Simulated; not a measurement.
# Electron–phonon scattering in Re (P6_3/mmc), part 2 of 3

Wanted: the electron–phonon coupling λ, α²F(ω) and the phonon-limited resistivity of Re (P6_3/mmc), on meshes from cheap to dear.

DFT PBE, scalar-relativistic, plane waves, PAW.

So far. Step 2 (Relaxing cell and atoms): The largest force is now zero by symmetry and the largest stress component 0.017 GPa. Step 3 (Tight relaxation): The largest force is now zero by symmetry and the largest stress component 0.0080 GPa, small enough for phonons. The relaxed cell has a = 2.773, c = 4.489 Å (conventional setting).

### 4. Lattice stability: q 2×2×1, k 6×6×4

Couplings are defined for a stable lattice alone, so phonons come first.

The input, input.yaml:

```yaml
crystal:
  lattice:
    - [2.7729122418, 0.0, 0.0]
    - [-1.3864561209, 2.4014124438, 0.0]
    - [0.0, 0.0, 4.4890592587]
  atoms:
    - { symbol: Re, position: [0.3333333333, 0.6666666667, 0.25] }
    - { symbol: Re, position: [0.6666666667, 0.3333333333, 0.75] }
kpoints:
  mp_grid: { grid: [6, 6, 4] }
hamiltonian:
  xc: pbe
scf:
  occupations: { method: methfessel_paxton, width: 0.2 }
output:
  eigenvalues: true
phonons:
  method: dfpt
  qmesh: [2, 2, 1]
  temperatures: { t_max: 1000, t_step: 50 }
  qpath:
    path:
      - [[0.0, 0.0, 0.0], [0.5, 0.0, 0.0], [0.33333333, 0.33333333, 0.0], [0.0, 0.0, 0.0], [0.0, 0.0, 0.5], [0.5, 0.0, 0.5], [0.33333333, 0.33333333, 0.5], [0.0, 0.0, 0.5]]
      - [[0.5, 0.0, 0.5], [0.5, 0.0, 0.0]]
      - [[0.33333333, 0.33333333, 0.5], [0.33333333, 0.33333333, 0.0]]
    npoints: 10
```

Launch:

```bash
dft run input.yaml --threads 4 --pin off --max-ram 10240MiB --backend cpu --events-out ev --progress --plain --runs-dir out
```

Numbers of over 12 decimals in the logs are rounded to 6 here.

Log:

```text
[...]
Crystal: 2 atoms, lattice volume = 29.892 Å³
Basis set: ecut = 420 eV, 579 PW (Γ), exchange–correlation on 40×40×64 points (8 copies of the dense FFT grid, shifted against one another)
Bands: 19, of which v1, the nominal top of the filled ones, is band 15 counted from 1 (14 counted from 0)
Symmetry: 24 space group operations
k-points: 21 of 144
[...]
SCF iter   1: F=—  HF=-21736.161982 eV  |F-HF|=—  |Δ(HF+E_count)|=         —  Δρ=7.81e-3  dr2=6.42e-3  ethr=1.77e-3  ⟨swp⟩=5.2  Hψ=1751  notcnv=0
[...]
SCF iter   7: F=-21736.165065 eV  HF=-21736.165065 eV  |F-HF|=1.09e-11  |Δ(HF+E_count)|=  1.93e-10  S|Δr|=    0.00e0  Δρ=1.53e-7  dr2=1.70e-12  ethr=1.00e-12  ⟨swp⟩=4.0  Hψ=1939  notcnv=0
SCF 1 converged in 7 iterations: F = -21736.165065 eV  dr2 = 1.70e-12
[...]
NSCF: frozen V_eff on 21 k-points
[...]
DFPT response loops at q = (0, 0, 0) (fractional): preconditioner auto → Kerker (q_TF=auto, 2.730 Å⁻¹) (partly filled bands, converged f_vac=0.000); β = 1.00, the filter's whole step (`scf.mixing.beta` (0.50) is not read by the response loops under this deck's `scf.mixing.preconditioner`; to damp them name `kerker` or `kerker_dos`, under which they read `scf.mixing.beta`, and type it under 1.00, their step now; both keys bind the ground state too); Broyden in place of MSR1
[...]
SCF converged after 7 iterations
Stability not checked: this state was not tested for a lower state beside it, because cold or Methfessel-Paxton smearing, or corrected tetrahedra, fill the levels in a way that the test cannot read (fill_not_monotonic; see scf.lower_state_search)
Free energy (F): -21736.165065 eV
[...]
Internal energy: -21736.173033 eV  (E = F + TS)
E sigma→0 (E₀):  -21736.167057 eV
Entropy (-TS):   0.007968 eV (3.984 meV/atom)
Fermi energy:    23.543288 eV
[...]
--- Band table (eV; the first three rows and the last of 21) ---
  k-point 0: bands = [... 11 lower, 22.0259, 22.0259, 22.8372, 22.8372, 23.7631, 23.7631, 24.0969, 26.8532]
  k-point 1: bands = [... 11 lower, 21.8140, 21.8140, 22.4518, 22.4518, 22.5082, 24.6172, 24.6172, 26.8311]
  k-point 2: bands = [... 11 lower, 21.1945, 21.9046, 21.9046, 21.9046, 21.9046, 26.0565, 26.0565, 26.0565]
  k-point 20: bands = [... 11 lower, 19.8985, 21.4396, 21.4396, 23.6174, 23.6174, 26.8516, 26.8516, 32.9346]
--- Phonons (Γ-DFPT): 2 representative perturbations + reference (Σ response iterations 6) ---
  ASR residual: 3.478e-5 → 0.000e0 eV/Å²; symmetrization residual: 3.700e-12 eV/Å²
  ASR residual per site (eV/Å²): 3.48e-5 3.48e-5
  Γ frequencies (cm⁻¹): 0.00 0.00 0.00 121.61 128.56 128.56
--- Phonons (arbitrary-q DFPT): 2 irreducible q on the 2×2×1 mesh ---
  q = [0.0000, 0.0000, 0.0000] (star 1, of the zone-centre solve; hermiticity 6.88e-15, symmetrization 6.54e-13): -0.00 0.00 0.00 121.61 128.56 128.56
  q = [0.0000, -0.5000, 0.0000] (star 3, 3 solved perturbations on 39 of 144 k-point pairs; hermiticity 4.53e-6, symmetrization 2.40e-5): 118.32 120.41 125.65 157.00 194.25 194.47
  sum rule: each row above includes the acoustic sum rule's correction from the zone centre's row sums; it moved no ω² by more than (0.23 cm⁻¹)²
  mesh force constants: q→R imaginary residual 7.44e-18; ASR residual 3.478e-5 → 0.000e0 eV/Å²; symmetrization residual 1.599e-14 eV/Å²
  interpolated dispersion: 93 rows × 6 modes
  density of states and harmonic sums: on the 26×26×14 q-mesh, interpolated from the force constants of a 2×2×1 supercell (no non-analytic term)
  largest difference from the sums on the solved wave vectors: F 1.44e-1 eV, S 2.09e-4 and C_V 6.46e-5 eV/K
  zero-point energy: 0.051293 eV/cell   skipped modes (ω ≤ 0): 3   left out of the sums: 5.28e-5 of the cell's modes: C_V's classical limit lies that fraction below 3 k_B per atom; for a crystal, a wire or a layer, F and S can be off by more, and a phonons.interpolated_qmesh denser along its periods is the remedy for the sampling
```

The job ended after 2.6 s (4 threads of Intel Xeon Platinum 8488C (Sapphire Rapids), shared host; peak memory 0.48 GiB).

Numbers from this step:

| Item | Value |
| --- | --- |
| zero point energy | 0.05129 eV/cell |
| share of imaginary modes in the plain interpolation between solved wavevectors | 0 |
| highest frequency, solved or plainly interpolated | 195.1 cm⁻¹ |
| Debye temperature (second moment) | 263 K |

Solved on the 2×2×1 mesh alone; all other wavevectors are interpolated, and an axis with one point has no dispersion of its own. Phonon branches along the path, in cm⁻¹:

```csv
point,branch 1,branch 2,branch 3,branch 4,branch 5,branch 6
Γ,0,0,0,122,129,129
halfway,81,81,130,134,142,168
M,118,120,126,157,194,194
halfway,128,138,143,154,188,188
K,144,144,168,170,170,171
halfway,92,98,135,145,146,172
Γ,0,0,0,122,129,129
halfway,46,49,49,112,119,119
A,86,86,91,91,91,91
halfway,108,108,116,116,152,152
L,123,123,139,139,194,194
halfway,141,141,142,142,188,188
H,144,144,170,170,170,170
halfway,118,118,122,122,159,159
A,86,86,91,91,91,91
jump to L,123,123,139,139,194,194
halfway,121,125,125,152,194,194
M,118,120,126,157,194,194
jump to H,144,144,170,170,170,170
halfway,144,144,169,170,170,170
K,144,144,168,170,170,171
```

The phonon branches as a text plot (rows in cm⁻¹):

```
    191 |      ****                      ****            ****
    183 |     **   *   ***                   *   *
    175 |    *      ***** *             *     * * *            **
    166 |     *      *                 *       *             ****
    158 |   *  **** * *  *                    * *  *       **
    150 |    **    ** **** *          *      *   *        *
    142 |  *       * * * ** *             ********* *    *   ****
    134 |****     *** * * ** *           *  *     *      *
    126 |**********    *    *****      ** **       * *   ****
    118 |       **      **    ***    ** **         *      ***
    110 |   *  *         *       *    **            * *
    102 |     *           *      ** **               *
     93 |    *            **      ***                 ***
     85 |  *                      **                   **
     77 |                         *
     69 |   *               *    *
     61 | *                *     *
     53 |  *
     45 |                   *
     37 | *                 **  *
     28 |*
     20 |*                   * *
     12 |
      4 |                     *
         Γ      M    K        Γ   A       L    H       A|L M|H  K
```

Lowest modes at the softest wavevector of the mesh. Modes at q = (0.000, 0.500, 0.000):

```
mode  frequency (cm⁻¹)
   1             118.3
   2             120.4
   3             125.6
   4             157.0
   5             194.2
   6             194.5
```

Displacements in mode 1 (118.3 cm⁻¹), the largest set to 1, in the home cell:
```
Re1  0.00  0.00 -1.00
Re2  0.00  0.00 -1.00
```

Displacements in mode 6 (194.5 cm⁻¹), the largest set to 1, in the home cell:
```
Re1  0.00 -1.00  0.00
Re2  0.00  1.00  0.00
```

Among the solved wavevectors the lowest mode, translations apart, is 118 cm⁻¹, so these are real on this k mesh.

### 5. Coupling and resistivity: q 2×2×1, k 6×6×4, scattering 12×12×8

A first run on coarse meshes.

Changes to input.yaml since step 4:

```diff
@@ -26 +26,6 @@
     npoints: 10
+  electrical_resistivity:
+    mesh: [12, 12, 8]
+    temperatures: [20.0, 50.0, 80.0, 100.0, 150.0, 200.0, 273.0, 300.0, 400.0, 500.0, 600.0, 800.0]
+  superconductivity: { mesh: [12, 12, 8], eliashberg_equations: false }
+  electron_occupations: "off"
```

Log:

```text
[...]
Crystal: 2 atoms, lattice volume = 29.892 Å³
Basis set: ecut = 420 eV, 579 PW (Γ), exchange–correlation on 40×40×64 points (8 copies of the dense FFT grid, shifted against one another)
Bands: 19, of which v1, the nominal top of the filled ones, is band 15 counted from 1 (14 counted from 0)
Symmetry: 24 space group operations
k-points: 21 of 144
[...]
SCF iter   1: F=—  HF=-21736.161982 eV  |F-HF|=—  |Δ(HF+E_count)|=         —  Δρ=7.81e-3  dr2=6.42e-3  ethr=1.77e-3  ⟨swp⟩=5.2  Hψ=1751  notcnv=0
[...]
SCF iter   7: F=-21736.165065 eV  HF=-21736.165065 eV  |F-HF|=1.09e-11  |Δ(HF+E_count)|=  1.93e-10  S|Δr|=    0.00e0  Δρ=1.53e-7  dr2=1.70e-12  ethr=1.00e-12  ⟨swp⟩=4.0  Hψ=1939  notcnv=0
SCF 1 converged in 7 iterations: F = -21736.165065 eV  dr2 = 1.70e-12
[...]
SCF iter   1: F=—  HF=-21736.161982 eV  |F-HF|=—  |Δ(HF+E_count)|=         —  Δρ=7.81e-3  dr2=6.42e-3  ethr=1.77e-3  ⟨swp⟩=5.2  Hψ=1751  notcnv=0
[...]
SCF iter   7: F=-21736.165065 eV  HF=-21736.165065 eV  |F-HF|=1.09e-11  |Δ(HF+E_count)|=  1.93e-10  S|Δr|=    0.00e0  Δρ=1.53e-7  dr2=1.70e-12  ethr=1.00e-12  ⟨swp⟩=1.1  Hψ=1203  notcnv=0
SCF 2 converged in 7 iterations: F = -21736.165065 eV  dr2 = 1.70e-12
[...]
SCF converged after 7 iterations
[...]
Free energy (F): -21736.165065 eV
[...]
Internal energy: -21736.173033 eV  (E = F + TS)
E sigma→0 (E₀):  -21736.167057 eV
Entropy (-TS):   0.007968 eV (3.984 meV/atom)
Fermi energy:    23.543288 eV
[...]
--- Band table (eV; the first three rows and the last of 21) ---
  k-point 0: bands = [... 11 lower, 22.0259, 22.0259, 22.8372, 22.8372, 23.7631, 23.7631, 24.0969, 26.8532]
  k-point 1: bands = [... 11 lower, 21.8140, 21.8140, 22.4518, 22.4518, 22.5082, 24.6172, 24.6172, 26.8311]
  k-point 2: bands = [... 11 lower, 21.1945, 21.9046, 21.9046, 21.9046, 21.9046, 26.0565, 26.0565, 26.0565]
  k-point 20: bands = [... 11 lower, 19.8985, 21.4396, 21.4396, 23.6174, 23.6174, 26.8516, 26.8516, 32.9346]
[...]
ASR residual: 4.887e-5 → 0.000e0 eV/Å²; symmetrization residual: 3.700e-12 eV/Å²
  ASR residual per site (eV/Å²): 4.89e-5 4.89e-5
  Γ frequencies (cm⁻¹): 0.00 0.00 0.00 121.61 128.56 128.56
--- Phonons (arbitrary-q DFPT): 2 irreducible q on the 2×2×1 mesh ---
[...]
interpolated dispersion: 93 rows × 6 modes
[...]
--- Electrical resistivity: potentials and phonons of a 2×2×1 supercell ---
  scattering by harmonic phonons alone, with no dipole-dipole term; scattering by other electrons, impurities, surfaces and spin disorder is left out, and so is spin–orbit coupling
  the resistivity is that of a variational response, whose dependence on the energy is improved iteratively
  at the Fermi level of each mesh (of a tensor a third of its trace):
           mesh   spin    states/(eV spin)  plasma energy (eV)         λ      λ_tr    ħω_log (meV)
        12×12×8                     0.7541              7.2642    0.6294    0.6113          16.237
          6×6×4                     0.8005              7.4601    0.6762    0.6730          16.337
  resistivity on the deck's mesh, µΩ·cm:
     T (K)       trace/3  mesh converged            xx            yy            zz    lowest order   relaxation time
     20.00     9.4226e-3              no     1.0605e-2     1.0605e-2     7.0575e-3       1.7416e-2         1.3673e-2
     50.00     5.7187e-1              no     6.3009e-1     6.3009e-1     4.5545e-1       7.8374e-1         6.1453e-1
     80.00      2.0676e0              no      2.2771e0      2.2771e0      1.6486e0        2.3648e0          2.1396e0
    100.00      3.2138e0              no      3.5459e0      3.5459e0      2.5497e0        3.5012e0          3.2914e0
    150.00      6.0199e0              no      6.6599e0      6.6599e0      4.7400e0        6.2913e0          6.1037e0
    200.00      8.6787e0              no      9.6094e0      9.6094e0      6.8171e0        8.9808e0          8.7719e0
    273.00      1.2424e1              no      1.3758e1      1.3758e1      9.7555e0        1.2805e1          1.2535e1
    300.00      1.3790e1              no      1.5269e1      1.5269e1      1.0831e1        1.4205e1          1.3909e1
    400.00      1.8805e1              no      2.0810e1      2.0810e1      1.4795e1        1.9368e1          1.8951e1
    500.00      2.3810e1              no      2.6329e1      2.6329e1      1.8771e1        2.4540e1          2.3982e1
    600.00      2.8821e1              no      3.1846e1      3.1846e1      2.2771e1        2.9734e1          2.9016e1
    800.00      3.8843e1              no      4.2863e1      4.2863e1      3.0804e1        4.0154e1          3.9076e1
  mean free path at 20 K (of a tensor a third of its trace): 8217 nm by what each carries, 6808 by the Fermi surface alone
  Hall coefficient in a weak field at 20 K (a third of the trace): 1.363e-10 m³/C (as a tensor it moves by 13.8 % between the two finest meshes); by each state's relaxation time: 1.828e-10 m³/C; by a constant relaxation time: 1.406e-10 m³/C
[...]
the resistivity times a path that all electrons share, by the Fermi surface of the deck's mesh alone (a third of the trace): 6.408e-16 Ω·m²
  not converged in the mesh (λ; λ_tr; the resistivity at 20 K by 20.79 %; the resistivity at 50 K by 5.17 %; the resistivity at 80 K by 6.44 %; the resistivity at 100 K by 6.82 %; the resistivity at 150 K by 7.87 %; the resistivity at 200 K by 8.37 %; the resistivity at 273 K by 8.87 %; the resistivity at 300 K by 9.12 %; the resistivity at 400 K by 9.17 %; the resistivity at 500 K by 9.25 %; the resistivity at 600 K [...]
  vibrations of 4 cells: unjudged by the run; compare a larger repeat
  the changes of the potential over all sites missed a rigid shift's by 0.00 % (the site terms' by 0.02 %)
  between the force constants' wavevectors the phonons are obtained by Fourier interpolation alone: phonons.electron_occupations is off
--- Superconductivity: potentials and phonons of a 2×2×1 supercell ---
  pairing by harmonic phonons, in the closed forms alone; spin fluctuations are left out, and so is spin–orbit coupling
           mesh         λ    ħω_log (meV)  μ* declared at (meV)
        12×12×8    0.6294          16.237               17.166
          6×6×4    0.6762          16.337               17.119
  λ by the species' shares of the modes' patterns: Re 0.6294
  transition temperature on the deck's mesh (K), isotropic and anisotropic, restricted to the Fermi surface (FSR) and over the full bandwidth (FBW), and the last with the density of states resolved in a narrower window:
        μ*   McMillan   Allen–Dynes      iso. FSR      iso. FBW    aniso. FSR    aniso. FBW  narrow window
      0.08      5.967         6.151             -             -             -             -              -
      0.10      4.957         5.097             -             -             -             -              -
      0.12      4.028         4.132             -             -             -             -              -
      0.13      3.595         3.685             -             -             -             -              -
      0.14      3.186         3.263             -             -             -             -              -
      0.16      2.442         2.496             -             -             -             -              -
      0.20      1.263         1.288             -             -             -             -              -
  not judged without the Eliashberg equations: between neighbouring meshes, the two finest first, λ moves by 7.43 %
  vibrations of 4 cells: unjudged by the run; compare a larger repeat
[...]
```

It took 43 s on 4 threads; peak memory 0.86 GiB.

Numbers from this step:

* resistivity at 300 K: 13.79 μΩ cm, mean of the axes
* coupling constant λ: 0.6294
* density of states at the Fermi level: 0.7541 states/eV a spin and cell
* log mean phonon energy ħω_log: 16.24 meV
* transport coupling constant λ_tr: 0.5854, 0.5854, 0.6631 (xx, yy, zz)
* Drude plasma energy: 6.671, 6.671, 8.324 eV (xx, yy, zz)
* resistivity times mean free path: 7.189, 7.189, 4.846 × 10⁻¹⁶ Ω m² (xx, yy, zz)
* second-moment phonon energy ħω₂: 17.17 meV
* coupling λ by branch: 0.11, 0.0954, 0.11, 0.134, 0.107, 0.074 (branches by rank of frequency)

Resistivity, by row:

| T (K) | ρ_xx (μΩ cm) | ρ_yy | ρ_zz | ρ by Ziman's lowest order, mean | ρ by relaxation times, mean | within 2 % of the coarser mesh |
| --- | --- | --- | --- | --- | --- | --- |
| 20 | 0.01061 | 0.01061 | 0.007057 | 0.01742 | 0.01367 | no |
| 50 | 0.6301 | 0.6301 | 0.4554 | 0.7837 | 0.6145 | no |
| 80 | 2.277 | 2.277 | 1.649 | 2.365 | 2.14 | no |
| 100 | 3.546 | 3.546 | 2.55 | 3.501 | 3.291 | no |
| 150 | 6.66 | 6.66 | 4.74 | 6.291 | 6.104 | no |
| 200 | 9.609 | 9.609 | 6.817 | 8.981 | 8.772 | no |
| 273 | 13.76 | 13.76 | 9.756 | 12.81 | 12.54 | no |
| 300 | 15.27 | 15.27 | 10.83 | 14.2 | 13.91 | no |
| 400 | 20.81 | 20.81 | 14.8 | 19.37 | 18.95 | no |
| 500 | 26.33 | 26.33 | 18.77 | 24.54 | 23.98 | no |
| 600 | 31.85 | 31.85 | 22.77 | 29.73 | 29.02 | no |
| 800 | 42.86 | 42.86 | 30.8 | 40.15 | 39.08 | no |

By its own test the run is not converged in the mesh. λ = 0.629 and 13.8 μΩ cm at 300 K. The run's own test puts 9 % between its two finest meshes on the component of the resistivity at 300 K that moves most, so it is not converged.

### 6. Resistivity: q 3×3×2, k 9×9×6, scattering 18×18×8

The next rung changes the q mesh, which sets the reach of the force constants and couplings; the k mesh of the density and its response; the scattering mesh, which samples the Fermi surface; the phonon self-energy between the q points, now taken in.

input.yaml, the sections that differ from step 5:

```yaml
kpoints:
  mp_grid: { grid: [9, 9, 6] }
phonons:
  method: dfpt
  qmesh: [3, 3, 2]
  temperatures: { t_max: 1000, t_step: 50 }
  qpath:
    path:
      - [[0.0, 0.0, 0.0], [0.5, 0.0, 0.0], [0.33333333, 0.33333333, 0.0], [0.0, 0.0, 0.0], [0.0, 0.0, 0.5], [0.5, 0.0, 0.5], [0.33333333, 0.33333333, 0.5], [0.0, 0.0, 0.5]]
      - [[0.5, 0.0, 0.5], [0.5, 0.0, 0.0]]
      - [[0.33333333, 0.33333333, 0.5], [0.33333333, 0.33333333, 0.0]]
    npoints: 10
  electrical_resistivity:
    mesh: [18, 18, 8]
    temperatures: [20.0, 50.0, 80.0, 100.0, 150.0, 200.0, 273.0, 300.0, 400.0, 500.0, 600.0, 800.0]
  superconductivity: { mesh: [18, 18, 8] }
# crystal, hamiltonian, scf, output: as in step 5
```

Log:

```text
[...]
Crystal: 2 atoms, lattice volume = 29.892 Å³
Basis set: ecut = 420 eV, 579 PW (Γ), exchange–correlation on 40×40×64 points (8 copies of the dense FFT grid, shifted against one another)
Bands: 19, of which v1, the nominal top of the filled ones, is band 15 counted from 1 (14 counted from 0)
Symmetry: 24 space group operations
k-points: 48 of 486
[...]
gaps at the Fermi level over the full bandwidth under μ* = 0.1, 1.708 K: 0.344 to 1.511 meV
[...]
not converged in the mesh (λ, the transition temperature): between neighbouring meshes, the two finest first, λ moves by 18.55 % and the anisotropic transition temperature over the full bandwidth at μ* = 0.13 by 43.84 %; converged means that the two finest part by at most 2.00 % and 5.00 %
  vibrations of 18 cells: unjudged by the run; compare a larger repeat
[...]
[key lines of the parts left out:]
SCF converged after 7 iterations
Free energy (F): -21736.152541 eV
Fermi energy:    23.565287 eV
```

Run time: 2.8 min. Hardware: 4 threads; peak memory 2.4 GiB; 10 min of CPU time.

Numbers from this step:

- zero point energy: 0.05029 eV/cell
- highest frequency, solved or plainly interpolated: 206.7 cm⁻¹
- Debye temperature (second moment): 260 K
- resistivity at 300 K: 14.59 μΩ cm, mean of the axes
- coupling constant λ: 0.7378
- density of states at the Fermi level: 0.7615 states/eV a spin and cell
- log mean phonon energy ħω_log: 14.25 meV
- transport coupling constant λ_tr: 0.6688, 0.6688, 0.7767 (xx, yy, zz)
- Drude plasma energy: 6.918, 6.918, 8.712 eV (xx, yy, zz)
- resistivity times mean free path: 7.073, 7.073, 4.539 × 10⁻¹⁶ Ω m² (xx, yy, zz)
- second-moment phonon energy ħω₂: 15.79 meV
- coupling λ by branch: 0.165, 0.164, 0.114, 0.125, 0.086, 0.0829 (branches by rank of frequency)

The run reports squared frequencies that differ by up to 85 % between the solve mesh and the fine mesh. By its own test the run is not converged in the mesh. λ = 0.738 and 14.6 μΩ cm at 300 K, against 0.629 and 13.8 in the run with q 2×2×1, k 6×6×4, scattering 12×12×8 (+17.2 % and +5.8 %). The run's own test puts 24 % between its two finest meshes on the component of the resistivity at 300 K that moves most, more than that change. By the run's own test λ moves by 19 % between its two finest scattering meshes.

(Part 2 of 3 ends here.)

[Logs are printed without paths, hosts, clocks, repeated set-up lines and the standing remarks that a program may print on its own settings, such as how far it seeks lower states.]

[Hosts, paths, dates, database ids (printed as entryN), source tags and the programs' standing remarks are cut or masked in the printed files.]
